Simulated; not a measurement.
Entries from a set of simulations; values are calculated unless marked as measured.

### Ab initio dynamics of molten SrBr2 (117 atoms)

The cell holds 117 atoms: 39 Sr and 78 Br. Its edges and angles: a = 16.326 Å, b = 16.326 Å, c = 16.326 Å, α = 90.0°, β = 90.0°, γ = 90.0°. 117 atoms (39 Sr, 78 Br) packed at random in a cube at 3.68 g/cm^3 and pushed apart as soft spheres, cations and anions kept from their own kind; a start for melting by ab initio MD, not an equilibrated structure. The density is the measured one of the melt at 950 K (3.6822 g/cm^3).

| Quantity | Value |
| --- | --- |
| method | Kohn-Sham DFT, PBE+D3(BJ), PAW (set soft_2), plane waves (and 1 further level or step) |
| program | unnamed code |
| settings of one run | cutoff 420 eV, 1×1×1 k-mesh, Fermi-Dirac occupations, smearing width 0.082 eV, threads 32, repeats 1×1×1, PAW set soft 2 |
| cost | 6 runs, 22 min in all on 1 × NVIDIA GB200 with 32 threads of Arm Neoverse V2, shared host (the runs of this entry) |
| notes | One k-point samples the zone, so gaps and level spacings can miss the band edges. The program’s warnings: xc potential rough in thin density. Liquid at 950 K: the slope of the later half of the mean square displacement gives diffusion coefficients of about 2.6e-5 cm²/s (Br) and 1.9e-5 cm²/s (Sr); over so short a run these are rough. Filled and empty levels are parted by 2.89 eV (at Γ alone); a semilocal functional tends to put such gaps too low. In a disordered cell it changes from sample to sample and from frame to frame. The pressure of a single frame lacks the kinetic term, about 0.35 GPa here. |
| mean temperature, second half (liquid at 950 K) | 950.5 K |
| temperature swing, second half (liquid at 950 K) | 63.34 K |
| mean pressure, second half (liquid at 950 K) | 0.0294 GPa |
| slope of the conserved energy against time, by least squares (liquid at 950 K) | -0.0014 meV/atom/ps |
| free energy per atom | -3039.0455 eV/atom |
| pressure | -0.7718 GPa |
| r.m.s. force component | 0.4484 eV/Å |
| spacing of highest filled and lowest empty level | 2.887 eV |
| wall time of the 6 DFT runs | 22 min |

Melting at 1420 K: by the end of the lags followed (0.45 ps), the least mobile element has a mean square displacement of 1.2 Å², too little over such short lags to show that the memory of the start is lost. Liquid at 950 K: by the end of the lags followed (2.29 ps), the least mobile element has a mean square displacement of 2.8 Å².

[Hosts, paths, dates, database ids (printed as entryN), source tags and the programs' standing remarks are cut or masked in the printed files.]
